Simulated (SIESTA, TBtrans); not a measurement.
# Green-function transport: dicyanobenzene between adatoms on two Au(111) faces, 3 x 3 cell, part 3 of 3

Aim: how much does the transmission of dicyanobenzene between adatoms on two Au(111) faces, 3 x 3 cell hang on the level of theory, and what does each level cost? The current runs along the third cell vector; the first and last atoms are layers of the leads.

SIESTA 5.4.2 and TBtrans 5.4.2; PBE, numerical atomic orbitals (DZP), PseudoDojo norm-conserving files converted to PSML; other levels are named step by step (the session's first sound run).

So far, conductance (G₀): step 4 (T(E) at 0 V, case PBE, DZP) 0.281. Also open channels of the lead: step 4 7.68.

**5. The junction at zero bias, case basis SZP**

This step: PBE, numerical atomic orbitals (SZP), PseudoDojo norm-conserving files converted to PSML; periodic run of the junction (SIESTA 5.4.2).

Changed here: basis SZP. A smaller basis is cheaper as a rule and a larger one more complete; the conductance shows what that is worth. The electrode was run again at this level first.

File DEV.fdf:

```
SystemLabel DEV
NumberOfAtoms 88
NumberOfSpecies 4
%block ChemicalSpeciesLabel
  1 79 Au
  2 7 N
  3 6 C
  4 1 H
%endblock ChemicalSpeciesLabel
LatticeConstant 1.0 Ang
%block LatticeVectors
  8.845906 0.000000 0.000000
  4.422953 7.660779 0.000000
  0.000000 0.000000 33.200342
%endblock LatticeVectors
AtomicCoordinatesFormat Ang
%block AtomicCoordinatesAndAtomicSpecies
  0.000000 0.000000 1.203775 1
  1.474318 2.553593 1.203775 1
  2.948635 5.107186 1.203775 1
  2.948635 0.000000 1.203775 1
  4.422953 2.553593 1.203775 1
  5.897271 5.107186 1.203775 1
  5.897271 0.000000 1.203775 1
  7.371588 2.553593 1.203775 1
  8.845906 5.107186 1.203775 1
  1.474318 0.851198 3.611326 1
  2.948635 3.404791 3.611326 1
  4.422953 5.958384 3.611326 1
  4.422953 0.851198 3.611326 1
  5.897271 3.404791 3.611326 1
  7.371588 5.958384 3.611326 1
  7.371588 0.851198 3.611326 1
  8.845906 3.404791 3.611326 1
  10.320223 5.958384 3.611326 1
  2.948635 1.702395 6.018877 1
  4.422953 4.255988 6.018877 1
  5.897271 6.809581 6.018877 1
  5.897271 1.702395 6.018877 1
  7.371588 4.255988 6.018877 1
  8.845906 6.809581 6.018877 1
  8.845906 1.702395 6.018877 1
  10.320223 4.255988 6.018877 1
  11.794541 6.809581 6.018877 1
  4.422953 2.553593 8.185672 1
  4.422950 2.553598 10.195672 2
  4.422947 2.553604 11.355985 3
  4.422949 2.553603 12.790150 3
  6.292667 3.633170 12.958479 4
  2.553230 1.474037 12.958479 4
  3.374999 1.948528 13.493171 3
  5.470903 3.158670 13.493171 3
  3.374989 1.948546 14.892070 3
  5.470922 3.158635 14.892071 3
  2.553196 1.474101 15.426764 4
  6.292718 3.633074 15.426768 4
  4.422957 2.553587 15.595092 3
  4.422957 2.553587 17.029256 3
  4.422955 2.553590 18.189569 2
  4.422953 2.553593 20.199569 1
  1.474318 0.851198 22.366365 1
  2.948635 3.404791 22.366365 1
  4.422953 5.958384 22.366365 1
  4.422953 0.851198 22.366365 1
  5.897271 3.404791 22.366365 1
  7.371588 5.958384 22.366365 1
  7.371588 0.851198 22.366365 1
  8.845906 3.404791 22.366365 1
  10.320223 5.958384 22.366365 1
  2.948635 1.702395 24.773915 1
  4.422953 4.255988 24.773915 1
  5.897271 6.809581 24.773915 1
  5.897271 1.702395 24.773915 1
  7.371588 4.255988 24.773915 1
  8.845906 6.809581 24.773915 1
  8.845906 1.702395 24.773915 1
  10.320223 4.255988 24.773915 1
  11.794541 6.809581 24.773915 1
  0.000000 0.000000 27.181466 1
  1.474318 2.553593 27.181466 1
  2.948635 5.107186 27.181466 1
  2.948635 0.000000 27.181466 1
  4.422953 2.553593 27.181466 1
  5.897271 5.107186 27.181466 1
  5.897271 0.000000 27.181466 1
  7.371588 2.553593 27.181466 1
  8.845906 5.107186 27.181466 1
  1.474318 0.851198 29.589016 1
  2.948635 3.404791 29.589016 1
  4.422953 5.958384 29.589016 1
  4.422953 0.851198 29.589016 1
  5.897271 3.404791 29.589016 1
  7.371588 5.958384 29.589016 1
  7.371588 0.851198 29.589016 1
  8.845906 3.404791 29.589016 1
  10.320223 5.958384 29.589016 1
  2.948635 1.702395 31.996567 1
  4.422953 4.255988 31.996567 1
  5.897271 6.809581 31.996567 1
  5.897271 1.702395 31.996567 1
  7.371588 4.255988 31.996567 1
  8.845906 6.809581 31.996567 1
  8.845906 1.702395 31.996567 1
  10.320223 4.255988 31.996567 1
  11.794541 6.809581 31.996567 1
%endblock AtomicCoordinatesAndAtomicSpecies
XC.Functional GGA
XC.Authors PBE
PAO.BasisSize SZP
PAO.EnergyShift 0.01 Ry
PAO.SplitNorm 0.15
Mesh.Cutoff 300 Ry
ElectronicTemperature 300 K
Spin non-polarized
MaxSCFIterations 200
SCF.MustConverge true
SCF.DM.Tolerance 0.0001
SCF.H.Tolerance 0.001 eV
SCF.Mixer.Method Pulay
SCF.Mixer.Weight 0.05
SCF.Mixer.History 10
WriteMullikenPop 1
%block kgrid.MonkhorstPack
  4 0 0 0.0
  0 4 0 0.0
  0 0 2 0.0
%endblock kgrid.MonkhorstPack
%block TS.Elecs
  Left
  Right
%endblock TS.Elecs
%block TS.Elec.Left
  HS ELEC.TSHS
  chemical-potential Left
  semi-inf-direction -A3
  electrode-position 1
  bulk false
  Eta 0.0001 eV
  Out-of-core true
  tbt.Out-of-core false
%endblock TS.Elec.Left
%block TS.Elec.Right
  HS ELEC.TSHS
  chemical-potential Right
  semi-inf-direction +A3
  electrode-position end -1
  bulk false
  Eta 0.0001 eV
  Out-of-core true
  tbt.Out-of-core false
%endblock TS.Elec.Right
%block TS.ChemPots
  Left
  Right
%endblock TS.ChemPots
%block TS.ChemPot.Left
  mu V/2
  contour.eq
    begin
      C-Left
      T-Left
    end
%endblock TS.ChemPot.Left
%block TS.Contour.C-Left
  part circle
  from -130.0 eV + V/2 to -10 kT + V/2
  points 40
  method g-legendre
%endblock TS.Contour.C-Left
%block TS.Contour.T-Left
  part tail
  from prev to inf
  points 10
  method g-fermi
%endblock TS.Contour.T-Left
%block TS.ChemPot.Right
  mu -V/2
  contour.eq
    begin
      C-Right
      T-Right
    end
%endblock TS.ChemPot.Right
%block TS.Contour.C-Right
  part circle
  from -130.0 eV - V/2 to -10 kT - V/2
  points 40
  method g-legendre
%endblock TS.Contour.C-Right
%block TS.Contour.T-Right
  part tail
  from prev to inf
  points 10
  method g-fermi
%endblock TS.Contour.T-Right
TS.Elecs.Neglect.Principal true
TS.Contours.Eq.Pole 2.5 eV
%block TS.Contours.nEq
  neq
%endblock TS.Contours.nEq
%block TS.Contour.nEq.neq
  part line
  from -|V|/2 - 5 kT to |V|/2 + 5 kT
  delta 0.02 eV
  method mid-rule
%endblock TS.Contour.nEq.neq
SaveElectrostaticPotential true
DM.UseSaveDM true
SolutionMethod diagon
TS.HS.Save true
```

Run with:

```bash
> OMP_NUM_THREADS=1 mpirun -n 4 siesta DEV.fdf > szp.scf0.out
```

Output:

```text
[...]
initatomlists: Number of atoms, orbitals, and projectors:     88  1068  1950
siesta: k-grid: Number of k-points = 23
Attempting to read DM from file... Failed...
InitMesh: MESH = 80 x 80 x 360 = 2304000
[...]
iscf     Eharris(eV)        E_KS(eV)     FreeEng(eV)     dDmax    Ef(eV) dHmax(eV)
[...]
scf:   28  -300201.489245  -300201.489211  -300201.556083  0.000512 -2.573162  0.014637
   scf:   29  -300201.489113  -300201.489175  -300201.556095  0.000270 -2.573262  0.006062
   scf:   30  -300201.489187  -300201.489181  -300201.556096  0.000029 -2.573270  0.004144
   scf:   31  -300201.489201  -300201.489192  -300201.556097  0.000048 -2.573284  0.000790
[...]
SCF Convergence by DM+H criterion
max |DM_out - DM_in|         :     0.0000475960
max |H_out - H_in|      (eV) :     0.0007902839
SCF cycle converged after 31 iterations
siesta:         Total = -300201.489192
siesta:         Fermi =      -2.573284
dhscf: Vacuum level (max, mean) =    1.967219    1.495578 eV
Job completed
```

It took 21 min on 4 MPI ranks of Arm Neoverse V1, shared host; peak memory 1.4 GiB.

Numbers from this step:

| Quantity | Value |
| --- | --- |
| free energy | -300201.5561 eV |
| Fermi energy | -2.573 eV |
| orbitals | 1068 |

The largest force on an atom between the electrode layers is 7.7 eV/Å, so this geometry lies far from its minimum at this level.

**6. T(E) at 0 V, case basis SZP**

This step: PBE, numerical atomic orbitals (SZP), PseudoDojo norm-conserving files converted to PSML; Hamiltonian of the periodic cell between leads' self-energies (TBtrans 5.4.2).

File TBT.fdf:

```
TS.Voltage 0 eV
TBT.HS DEV.TSHS
%block TBT.k
  4 0 0 0.0
  0 4 0 0.0
  0 0 1 0.0
%endblock TBT.k
%block TBT.Contour.line
  from -1.02 eV to 1.02 eV
  delta 0.04 eV
  method mid-rule
%endblock TBT.Contour.line
TBT.T.Bulk true
TBT.DOS.Gf true
TBT.T.Eig 3
TBT.Elecs.Eta 0.0001 eV
%include DEV.fdf
```

Run with:

```bash
> OMP_NUM_THREADS=1 mpirun -n 4 tbtrans TBT.fdf > szp.tbt0.out
```

Output:

```text
[set-up: chosen lines alone; mixer, timer, moment and ruler lines and repeats of a warning are left out throughout]
                           *  WELCOME TO TBtrans  *
reinit: Reading from file TBT.fdf
reinit: System Label: DEV
tbt: Number of transport k-points = 10
tbt: Electronic temperature (reference)             =  300.0000 K
tbt: No applied bias
tbt:           >> Electrodes <<
tbt: >> Left
tbt:   Chemical shift                               =    0.000000 eV
tbt:   Electronic temperature                       =  300.000000 K
[...]
tbt:   Electronic temperature                       =  300.000000 K
tbt:   Electrode self-energy imaginary Eta          =  0.1000E-03 eV
ts:              >> TBtrans contour <<
 Left principal cell is perfect!
 Right principal cell is perfect!
Region (34): [A]-device
  [ 28 -- 61 ]
  [ 1 -- 27 ]
  [ 28 -- 30 ]
  [ 62 -- 88 ]
  [ 44 -- 61 ]
Region (4): [TRI] device region
tbt: [memory] sum of electrode and sparse: 28.231 MB
tbt: Estimated file size of DEV.TBT.nc: 2.101 MB
[...]
Currents (ensure entire Fermi function window):
Left -> Right, V [V] / I [A]:  0.00000     V /  0.00000     A
Left -> Right, V [V] / P [W]:  0.00000     V /  0.00000     W
```

The job ended after 10 min (4 MPI ranks; peak memory 0.4 GiB).

This step gave:

* transmission at the Fermi level: 0.6012
* conductance: 0.5308 G₀

One spin. Transmission against energy, zero at the Fermi level:

```tsv
energy (eV)	transmission
-1.000	0.00124
-0.920	0.00137
-0.800	0.00170
-0.720	0.00202
-0.600	0.00285
-0.520	0.00375
-0.440	0.00549
-0.320	0.0109
-0.240	0.0200
-0.160	0.0435
-0.040	0.259
0.000	0.601
0.040	0.958
0.160	0.142
0.240	0.0650
0.320	0.0376
0.440	0.0199
0.520	0.0154
0.600	0.0128
0.720	0.0108
0.800	0.0102
0.920	0.00995
1.000	0.0102
```

The conductance is 0.531 G0, 1.9 times that of the case PBE, DZP. That is a thermal mean; T at the Fermi level itself gives 0.601 G0, and T(E) is not smooth near it. At the Fermi level one eigenchannel carries it, with T = 0.60 (means over the transverse mesh).

**7. The ladder of levels**

This step: transmission of one junction over levels of basis, functional and code, with cost (SIESTA post-processed).

The levels are set side by side. They share one geometry, unless a row names other leads, so they differ by the settings that each row names.

Times from shared hosts. Ladder, by row:

```tsv
level	program	T at E_F, sum over listed spins	conductance (G0)	r.m.s. of T(E) from the first row	core-minutes, all zero-bias steps
PBE, DZP	TBtrans	0.2101	0.2806	0	325.3
basis SZP	TBtrans	0.6012	0.5308	0.1283	130.1
```

1e-10 stands for smaller values and for energies where a level's lead has no channel. Table of transmission by energy, zero at the Fermi level:

```tsv
energy (eV)	PBE, DZP	basis SZP
-1.000	0.00134	0.00124
-0.960	0.00139	0.00130
-0.880	0.00149	0.00146
-0.840	0.00159	0.00157
-0.800	0.00170	0.00170
-0.720	0.00200	0.00202
-0.680	0.00219	0.00224
-0.640	0.00242	0.00252
-0.560	0.00306	0.00325
-0.520	0.00348	0.00375
-0.440	0.00483	0.00549
-0.400	0.00584	0.00675
-0.360	0.00709	0.00841
-0.280	0.0114	0.0145
-0.240	0.0149	0.0200
-0.200	0.0201	0.0288
-0.120	0.0412	0.0703
-0.080	0.0641	0.126
-0.040	0.109	0.259
0.000	0.210	0.601
0.040	0.466	0.958
0.080	0.897	0.574
0.120	0.765	0.263
0.200	0.185	0.0914
0.240	0.113	0.0650
0.280	0.0788	0.0491
0.360	0.0421	0.0293
0.400	0.0323	0.0236
0.440	0.0261	0.0199
0.520	0.0189	0.0154
0.560	0.0167	0.0139
0.640	0.0137	0.0120
0.680	0.0127	0.0113
0.720	0.0119	0.0108
0.800	0.0107	0.0102
0.840	0.0104	0.0100
0.880	0.0101	0.00994
0.960	0.00972	0.0100
1.000	0.00968	0.0102
```

**8. Summary of results**

| Quantity | Value |
| --- | --- |
| conductance, PBE, DZP | 0.281 G₀ |
| conductance, basis SZP | 0.531 G₀ |

What this shows: The conductance is 0.281 G0 by PBE, DZP and spans 0.281 (PBE, DZP) to 0.531 G0 (basis SZP) over the 2 levels of the ladder counted here; side tests aren't counted. So the choice matters moderately. Among rungs that give a conductance the cost spans 130 to 325 core-minutes on shared hosts, where costs within about 30 % count as alike and the number of cycles enters too; no other level comes within 10 % of the conductance by PBE, DZP. The geometry stands as built, unrelaxed; at zero bias the first case bears forces up to 3.5 eV/Å on atoms away from the electrode layers. Semilocal functionals misplace molecular levels, as a rule towards the Fermi level. The lower face lies in the electrode layer itself, so the junction's own Hamiltonian is kept there and the leads enter by their self-energies alone. In the case basis SZP T(E) doesn't run one way near the Fermi level; it lies from 0.13 to 0.96 within 0.08 eV. The transverse mesh and the energy step were not refined, so the conductance is not shown to be converged. Spin-orbit coupling is left out. Of the session's 7 records, 1 is not shown: repeated electrode runs and relaxations, cycles of the same form as earlier ones, some side tests of settings, or summaries that rest on unsound runs.

[Logs are printed without paths, hosts, clocks, repeated set-up lines and the standing remarks that a program may print on its own settings, such as how far it seeks lower states.]

[Hosts, paths, dates, database ids (printed as entryN), source tags and the programs' standing remarks are cut or masked in the printed files.]

[The hand estimate by Mott's formula is printed only where it lies within 25 % of the full integral.]
